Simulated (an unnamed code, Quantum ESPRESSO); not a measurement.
# VOs (Pm-3m): electron–phonon coupling with Quantum ESPRESSO, part 4 of 7

Each step names its level of theory.

So far, highest frequency, solved or plainly interpolated (cm⁻¹): step 4 (phonons and couplings with ph.x: Fermi–Dirac smearing of …) 282. The relaxed cell has a = 2.988 Å (conventional setting).

## Step 6: Second program, linear response: Fermi–Dirac smearing of 0.1 eV

Level of this step: DFT PBEsol, scalar-relativistic, plane waves, GBRV ultrasoft pseudopotentials (Quantum ESPRESSO).

ph.x gives each mode's frequency and linewidth; λ of a mode follows from Gaussian double-delta sums over the k mesh, here at four widths.

Input file ph.in:

```
phonons and couplings
&inputph
   prefix = 'x'
   outdir = './tmp'
   tr2_ph = 1.0d-15
   fildyn = 'x.dyn'
   fildvscf = 'dvscf'
   ldisp = .true.
   nq1 = 2
   nq2 = 2
   nq3 = 2
   electron_phonon = 'simple'
   el_ph_ngauss = 0
   el_ph_sigma = 0.00734986
   el_ph_nsigma = 4
   alpha_mix(1) = 0.5
   amass(1) = 50.9415
   amass(2) = 190.23
/
```

Started as:

```
$ OMP_NUM_THREADS=1 mpirun -n 4 ph.x -nk 4 -in ph.in > ph.x.log
```

Log:

```text
[banner, memory and clock lines left out]
Program PHONON v.7.5

     ./tmp/x.save/

     IMPORTANT: XC functional enforced from input :
     Exchange-correlation= PBESOL
                           (   1   4  10   8   0   0   0)
     Any further DFT definition will be discarded
     Please, verify this is what you really want

     G-vector sticks info

     Check: negative core charge=   -0.000002

     negative rho (up, down):  1.240E-01 0.000E+00
     Reading collected, re-writing distributed wavefunctions in ./tmp/

     Dynamical matrices for ( 2, 2, 2)  uniform grid of q-points
     (   4 q-points):
       N         xq(1)         xq(2)         xq(3)
       1   0.000000000   0.000000000   0.000000000
       2   0.000000000   0.000000000  -0.500000000
       3   0.000000000  -0.500000000  -0.500000000
       4  -0.500000000  -0.500000000  -0.500000000

     Number and degeneracy of irreps per q-point
       N         xq(1)         xq(2)         xq(3)   N irreps
       1   0.000000000   0.000000000   0.000000000       2
        3   3
       2   0.000000000   0.000000000  -0.500000000       4
        1   2   1   2
       3   0.000000000  -0.500000000  -0.500000000       4
        1   1   2   2
       4  -0.500000000  -0.500000000  -0.500000000       2
        3   3

     Saving dvscf to file. Distribute only q points, not irreducible representations.

     Calculation of q =    0.0000000   0.0000000   0.0000000

     phonons and couplings

     bravais-lattice index     =            1
     lattice parameter (alat)  =       5.6461  a.u.
     unit-cell volume          =     179.9847 (a.u.)^3
     number of atoms/cell      =            2
     number of atomic types    =            2
     kinetic-energy cut-off    =      35.0000  Ry
     charge density cut-off    =     280.0000  Ry
     convergence threshold     =      1.0E-15
     beta                      =       0.5000
     number of iterations used =            4
     Exchange-correlation= PBESOL
                           (   1   4  10   8   0   0   0)

     celldm(1)=    5.64606  celldm(2)=    0.00000  celldm(3)=    0.00000
     celldm(4)=    0.00000  celldm(5)=    0.00000  celldm(6)=    0.00000

     crystal axes: (cart. coord. in units of alat)
               a(1) = (  1.0000  0.0000  0.0000 )
               a(2) = (  0.0000  1.0000  0.0000 )
               a(3) = (  0.0000  0.0000  1.0000 )

     reciprocal axes: (cart. coord. in units 2 pi/alat)
               b(1) = (  1.0000  0.0000  0.0000 )
               b(2) = (  0.0000  1.0000  0.0000 )
               b(3) = (  0.0000  0.0000  1.0000 )

     Atoms inside the unit cell:

     Cartesian axes

     site n.  atom      mass           positions (alat units)
        1  V      50.9415   tau(    1) = (    0.00000    0.00000    0.00000  )
        2  Os    190.2300   tau(    2) = (    0.50000    0.50000    0.50000  )

     Computing dynamical matrix for
                    q = (   0.0000000   0.0000000   0.0000000 )

     49 Sym.Ops. (with q -> -q+G )

     G cutoff =  226.0938  (  14243 G-vectors)     FFT grid: ( 32, 32, 32)
     G cutoff =  113.0469  (   5041 G-vectors)  smooth grid: ( 24, 24, 24)

     number of k points=    35  Fermi-Dirac smearing, width (Ry)=  0.0073

     PseudoPot. # 1 for V  read from file:
     ./pseudo/V.upf
     Pseudo is Ultrasoft + core correction, Zval = 13.0
     Using radial grid of  853 points,  6 beta functions with:
                l(1) =   0
                l(2) =   0
                l(3) =   1
                l(4) =   1
                l(5) =   2
                l(6) =   2
     Q(r) pseudized with  8 coefficients,  rinner =    1.100   1.100   1.100
                                                       1.100   1.100

     PseudoPot. # 2 for Os read from file:
     ./pseudo/Os.upf
     Pseudo is Ultrasoft + core correction, Zval = 16.0
     Using radial grid of  983 points,  8 beta functions with:
                l(1) =   0
                l(2) =   0
                l(3) =   1
                l(4) =   1
                l(5) =   2
                l(6) =   2
                l(7) =   3
                l(8) =   3
     Q(r) pseudized with  8 coefficients,  rinner =    1.150   1.150   1.150
                                                       1.150   1.150   1.150
                                                       1.150

     Mode symmetry, O_h (m-3m)  point group:

     Atomic displacements:
     There are    2 irreducible representations

     Representation     1      3 modes -  To be done

     Representation     2      3 modes -  To be done

     Alpha used in Ewald sum =   2.7000

     negative rho (up, down):  1.240E-01 0.000E+00

     Representation #   1 modes #   1   2   3

     Self-consistent Calculation

     Pert. #  1: Fermi energy shift (Ry) =     0.0000E+00     0.0000E+00
     Pert. #  2: Fermi energy shift (Ry) =     0.0000E+00     0.0000E+00
     Pert. #  3: Fermi energy shift (Ry) =     0.0000E+00     0.0000E+00

      thresh= 1.000E-02 alpha_mix =  0.500 |ddv_scf|^2 =  1.012E-05

     Pert. #  1: Fermi energy shift (Ry) =     0.0000E+00     0.0000E+00
     Pert. #  2: Fermi energy shift (Ry) =     0.0000E+00     0.0000E+00
     Pert. #  3: Fermi energy shift (Ry) =     0.0000E+00     0.0000E+00

      thresh= 3.182E-04 alpha_mix =  0.500 |ddv_scf|^2 =  1.357E-07

     Pert. #  1: Fermi energy shift (Ry) =     0.0000E+00     0.0000E+00
     Pert. #  2: Fermi energy shift (Ry) =     0.0000E+00     0.0000E+00
     Pert. #  3: Fermi energy shift (Ry) =     0.0000E+00     0.0000E+00

      thresh= 3.684E-05 alpha_mix =  0.500 |ddv_scf|^2 =  8.187E-09

     Pert. #  1: Fermi energy shift (Ry) =     0.0000E+00     0.0000E+00
     Pert. #  2: Fermi energy shift (Ry) =     0.0000E+00     0.0000E+00
     Pert. #  3: Fermi energy shift (Ry) =     0.0000E+00     0.0000E+00

      thresh= 9.048E-06 alpha_mix =  0.500 |ddv_scf|^2 =  4.053E-10

     Pert. #  1: Fermi energy shift (Ry) =     0.0000E+00     0.0000E+00
     Pert. #  2: Fermi energy shift (Ry) =     0.0000E+00     0.0000E+00
     Pert. #  3: Fermi energy shift (Ry) =     0.0000E+00     0.0000E+00

      thresh= 2.013E-06 alpha_mix =  0.500 |ddv_scf|^2 =  3.722E-12

     Pert. #  1: Fermi energy shift (Ry) =     0.0000E+00     0.0000E+00
[...]
thresh= 1.929E-07 alpha_mix =  0.500 |ddv_scf|^2 =  5.221E-14

[...]
thresh= 2.285E-08 alpha_mix =  0.500 |ddv_scf|^2 =  4.746E-15

[...]
thresh= 6.889E-09 alpha_mix =  0.500 |ddv_scf|^2 =  1.128E-16

     End of self-consistent calculation

     Convergence has been achieved

     Representation #   2 modes #   4   5   6

     Self-consistent Calculation
[...]
k = 0.2500 0.2500 0.3750 (   621 PWs)   bands (ev):

[...]
k = 0.2500 0.2500-0.5000 (   630 PWs)   bands (ev):

[...]
k = 0.2500 0.3750 0.3750 (   627 PWs)   bands (ev):

[...]
k =-0.2500-0.1250-0.1250 (   630 PWs)   bands (ev):

[...]
k = 0.2500 0.3750-0.5000 (   632 PWs)   bands (ev):

[...]
k =-0.2500-0.1250-1.0000 (   638 PWs)   bands (ev):

[...]
k = 0.2500-0.5000-0.5000 (   636 PWs)   bands (ev):

[...]
k =-0.2500-1.0000-1.0000 (   647 PWs)   bands (ev):

[...]
k = 0.3750 0.3750 0.3750 (   627 PWs)   bands (ev):

[...]
k =-0.1250-0.1250-0.1250 (   633 PWs)   bands (ev):

[...]
k = 0.3750 0.3750-0.5000 (   634 PWs)   bands (ev):

[...]
k =-0.1250-0.1250-1.0000 (   631 PWs)   bands (ev):

[...]
k = 0.3750-0.5000-0.5000 (   640 PWs)   bands (ev):

[...]
k =-0.1250-1.0000-1.0000 (   627 PWs)   bands (ev):

[...]
13.4439  16.5518  16.6548  20.5648  20.5648  20.7598  23.2610  23.7266
    24.7817  24.7817  25.2488  30.3256  32.5994  32.5994  39.3413  40.6868

          k =-0.5000-0.5000-0.5000 (   624 PWs)   bands (ev):

   -63.9936 -41.7402 -23.4584 -23.4584 -23.4584 -15.8317 -15.8317 -15.8317
    18.0275  18.0275  18.0275  20.2970  20.2970  20.2970  23.8082  23.8082
    24.3692  24.3692  30.1681  31.9275  31.9275  31.9275  32.5415  35.0001

          k =-1.0000-1.0000-1.0000 (   619 PWs)   bands (ev):

   -64.0194 -41.7900 -23.2987 -23.2987 -23.2987 -15.6556 -15.6556 -15.6556
    13.0853  16.3783  16.3783  20.6182  20.6182  20.6182  23.6033  23.6033
    25.4669  25.4669  25.4669  31.5173  31.5173  31.5173  40.1608  40.1608

     the Fermi energy is    22.7767 ev

     Writing config to output data dir ./tmp/_ph0/x.q_4/x.save/ :
     XML data file

     phonons and couplings

     bravais-lattice index     =            1
     lattice parameter (alat)  =       5.6461  a.u.
     unit-cell volume          =     179.9847 (a.u.)^3
     number of atoms/cell      =            2
     number of atomic types    =            2
     kinetic-energy cut-off    =      35.0000  Ry
     charge density cut-off    =     280.0000  Ry
     convergence threshold     =      1.0E-15
     beta                      =       0.5000
     number of iterations used =            4
     Exchange-correlation= PBESOL
                           (   1   4  10   8   0   0   0)

     celldm(1)=    5.64606  celldm(2)=    0.00000  celldm(3)=    0.00000
     celldm(4)=    0.00000  celldm(5)=    0.00000  celldm(6)=    0.00000

     crystal axes: (cart. coord. in units of alat)
               a(1) = (  1.0000  0.0000  0.0000 )
               a(2) = (  0.0000  1.0000  0.0000 )
               a(3) = (  0.0000  0.0000  1.0000 )

     reciprocal axes: (cart. coord. in units 2 pi/alat)
               b(1) = (  1.0000  0.0000  0.0000 )
               b(2) = (  0.0000  1.0000  0.0000 )
               b(3) = (  0.0000  0.0000  1.0000 )

     Atoms inside the unit cell:

     Cartesian axes

     site n.  atom      mass           positions (alat units)
        1  V      50.9415   tau(    1) = (    0.00000    0.00000    0.00000  )
        2  Os    190.2300   tau(    2) = (    0.50000    0.50000    0.50000  )

     Computing dynamical matrix for
                    q = (  -0.5000000  -0.5000000  -0.5000000 )

     49 Sym.Ops. (with q -> -q+G )

     G cutoff =  226.0938  (  14243 G-vectors)     FFT grid: ( 32, 32, 32)
     G cutoff =  113.0469  (   5041 G-vectors)  smooth grid: ( 24, 24, 24)

     number of k points=    70  Fermi-Dirac smearing, width (Ry)=  0.0073

     PseudoPot. # 1 for V  read from file:
     ./pseudo/V.upf
     Pseudo is Ultrasoft + core correction, Zval = 13.0
     Using radial grid of  853 points,  6 beta functions with:
[...]
Q(r) pseudized with  8 coefficients,  rinner =    1.100   1.100   1.100
                                                       1.100   1.100

     PseudoPot. # 2 for Os read from file:
     ./pseudo/Os.upf
     Pseudo is Ultrasoft + core correction, Zval = 16.0
     Using radial grid of  983 points,  8 beta functions with:
                l(1) =   0
                l(2) =   0
                l(3) =   1
                l(4) =   1
                l(5) =   2
                l(6) =   2
                l(7) =   3
                l(8) =   3
     Q(r) pseudized with  8 coefficients,  rinner =    1.150   1.150   1.150
                                                       1.150   1.150   1.150
                                                       1.150

     Mode symmetry, O_h (m-3m)  point group:

     Atomic displacements:
     There are    2 irreducible representations

     Representation     1      3 modes -  To be done

     Representation     2      3 modes -  To be done

     Alpha used in Ewald sum =   2.7000

     negative rho (up, down):  1.240E-01 0.000E+00

     Representation #   1 modes #   1   2   3

     Self-consistent Calculation

[...]
End of self-consistent calculation

     Convergence has been achieved

     Representation #   2 modes #   4   5   6

     Self-consistent Calculation

      thresh= 1.000E-02 alpha_mix =  0.500 |ddv_scf|^2 =  2.045E-05

      thresh= 4.522E-04 alpha_mix =  0.500 |ddv_scf|^2 =  4.274E-07

      thresh= 6.537E-05 alpha_mix =  0.500 |ddv_scf|^2 =  9.153E-09

      thresh= 9.567E-06 alpha_mix =  0.500 |ddv_scf|^2 =  2.573E-10

      thresh= 1.604E-06 alpha_mix =  0.500 |ddv_scf|^2 =  9.370E-13

      thresh= 9.680E-08 alpha_mix =  0.500 |ddv_scf|^2 =  9.161E-14

      thresh= 3.027E-08 alpha_mix =  0.500 |ddv_scf|^2 =  2.773E-15

      thresh= 5.266E-09 alpha_mix =  0.500 |ddv_scf|^2 =  1.870E-17

     End of self-consistent calculation

     Convergence has been achieved

     Number of q in the star =    1
     List of q in the star:
          1  -0.500000000  -0.500000000  -0.500000000

     Diagonalizing the dynamical matrix

     q = (   -0.500000000  -0.500000000  -0.500000000 )

 **************************************************************************
     freq (    1) =       4.628116 [THz] =     154.377325 [cm-1]
     freq (    2) =       4.628116 [THz] =     154.377325 [cm-1]
     freq (    3) =       4.628116 [THz] =     154.377325 [cm-1]
     freq (    4) =       7.185642 [THz] =     239.687207 [cm-1]
     freq (    5) =       7.185642 [THz] =     239.687207 [cm-1]
     freq (    6) =       7.185642 [THz] =     239.687207 [cm-1]
 **************************************************************************

     Mode symmetry, O_h (m-3m)  point group:

     freq (   1-   3) =        154.4  [cm-1]   --> T_2g G_25' G_5+
     freq (   4-   6) =        239.7  [cm-1]   --> T_1u G_15  G_4-

     Gaussian Broadening:   0.007 Ry, ngauss=   0
     DOS = 21.602654 states/spin/Ry/Unit Cell at Ef= 22.833328 eV
     double delta at Ef =**********
[...]
Gaussian Broadening:   0.015 Ry, ngauss=   0
     DOS = 17.238822 states/spin/Ry/Unit Cell at Ef= 22.791796 eV
     double delta at Ef =621.223371
[...]
Gaussian Broadening:   0.022 Ry, ngauss=   0
     DOS = 16.425112 states/spin/Ry/Unit Cell at Ef= 22.757262 eV
     double delta at Ef =510.017926
[...]
lambda(    5)=  0.1525   gamma=  123.50 GHz
     lambda(    6)=  0.1525   gamma=  123.50 GHz

     Gaussian Broadening:   0.029 Ry, ngauss=   0
     DOS = 15.698137 states/spin/Ry/Unit Cell at Ef= 22.725931 eV
     double delta at Ef =461.049336
     lambda(    1)=  0.0901   gamma=   28.92 GHz
     lambda(    2)=  0.0901   gamma=   28.92 GHz
     lambda(    3)=  0.0901   gamma=   28.92 GHz
     lambda(    4)=  0.1398   gamma=  108.22 GHz
     lambda(    5)=  0.1398   gamma=  108.22 GHz
     lambda(    6)=  0.1398   gamma=  108.22 GHz
```

Numbers from this step:

- highest frequency, solved or plainly interpolated: 282.4 cm⁻¹
- omega log against width: 20.86, 18.87, 18.04, 17.61 meV, at widths 0.1 to 0.4 eV

As ph.x prints them, no sum rule imposed; at the zone centre the sum is no linewidth. Double-delta sums:

| q1 | q2 | q3 | star | mode | omega (meV) | lambda_q, sigma 0.1 eV | lambda_q, sigma 0.2 eV | lambda_q, sigma 0.3 eV | lambda_q, sigma 0.4 eV | half width at sigma 0.2 (meV) |
| --- | --- | --- | --- | --- | --- | --- | --- | --- | --- | --- |
| 0 | 0 | 0 | 1 | 1 | 0.3938 | 0 | 0 | 0 | 0 | 0 |
| 0 | 0 | 0 | 1 | 2 | 0.3938 | 0 | 0 | 0 | 0 | 0 |
| 0 | 0 | 0 | 1 | 3 | 0.3938 | 0 | 0 | 0 | 0 | 0 |
| 0 | 0 | 0 | 1 | 4 | 16.75 | 0.1891 | 0.4275 | 0.5918 | 0.6168 | 0.4773 |
| 0 | 0 | 0 | 1 | 5 | 16.75 | 0.1891 | 0.4275 | 0.5918 | 0.6168 | 0.4773 |
| 0 | 0 | 0 | 1 | 6 | 16.75 | 0.1891 | 0.4275 | 0.5918 | 0.6168 | 0.4773 |
| 0 | 0 | -0.5 | 3 | 1 | 12.94 | 0.2558 | 0.2719 | 0.2381 | 0.2226 | 0.1811 |
| 0 | 0 | -0.5 | 3 | 2 | 12.94 | 0.2558 | 0.2719 | 0.2381 | 0.2226 | 0.1811 |
| 0 | 0 | -0.5 | 3 | 3 | 17.96 | 0.3126 | 0.2102 | 0.1686 | 0.1441 | 0.2699 |
| 0 | 0 | -0.5 | 3 | 4 | 28.16 | 0.0986 | 0.0893 | 0.0734 | 0.0638 | 0.282 |
| 0 | 0 | -0.5 | 3 | 5 | 28.16 | 0.0986 | 0.0893 | 0.0734 | 0.0638 | 0.282 |
| 0 | 0 | -0.5 | 3 | 6 | 34.74 | 0.4892 | 0.3091 | 0.244 | 0.2097 | 1.484 |
| 0 | -0.5 | -0.5 | 3 | 1 | 11.52 | 0.1382 | 0.1331 | 0.176 | 0.1996 | 0.07026 |
| 0 | -0.5 | -0.5 | 3 | 2 | 11.52 | 0.1382 | 0.1331 | 0.176 | 0.1996 | 0.07026 |
| 0 | -0.5 | -0.5 | 3 | 3 | 12.14 | 0.1469 | 0.2137 | 0.2648 | 0.2622 | 0.1254 |
| 0 | -0.5 | -0.5 | 3 | 4 | 24.16 | 0.1591 | 0.1553 | 0.1993 | 0.2054 | 0.3608 |
| 0 | -0.5 | -0.5 | 3 | 5 | 35.01 | 0.0955 | 0.0476 | 0.0424 | 0.0387 | 0.2323 |
| 0 | -0.5 | -0.5 | 3 | 6 | 35.01 | 0.0955 | 0.0476 | 0.0424 | 0.0387 | 0.2323 |
| -0.5 | -0.5 | -0.5 | 1 | 1 | 19.14 | 0.2535 | 0.1286 | 0.1015 | 0.0901 | 0.1875 |
| -0.5 | -0.5 | -0.5 | 1 | 2 | 19.14 | 0.2535 | 0.1286 | 0.1015 | 0.0901 | 0.1875 |
| -0.5 | -0.5 | -0.5 | 1 | 3 | 19.14 | 0.2535 | 0.1286 | 0.1015 | 0.0901 | 0.1875 |
| -0.5 | -0.5 | -0.5 | 1 | 4 | 29.72 | 0.3538 | 0.1814 | 0.1525 | 0.1398 | 0.6376 |
| -0.5 | -0.5 | -0.5 | 1 | 5 | 29.72 | 0.3538 | 0.1814 | 0.1525 | 0.1398 | 0.6376 |
| -0.5 | -0.5 | -0.5 | 1 | 6 | 29.72 | 0.3538 | 0.1814 | 0.1525 | 0.1398 | 0.6376 |

Mean over the q mesh without its centre; few wavevectors enter, so none of the widths can be taken as converged. The coupling constant λ, lambda by Gaussian width:

| Gaussian width (eV) | coupling constant λ, lambda |
| --- | --- |
| 0.100 | 1.24 |
| 0.200 | 0.978 |
| 0.300 | 0.939 |
| 0.400 | 0.900 |

λ runs from 1.24 at 0.1 eV to 0.900 at 0.4 eV.

(Continued in part 5 of 7.)

[Logs are printed without paths, hosts, clocks, repeated set-up lines and the standing remarks that a program may print on its own settings, such as how far it seeks lower states.]

[Hosts, paths, dates, database ids (printed as entryN), source tags and the programs' standing remarks are cut or masked in the printed files.]
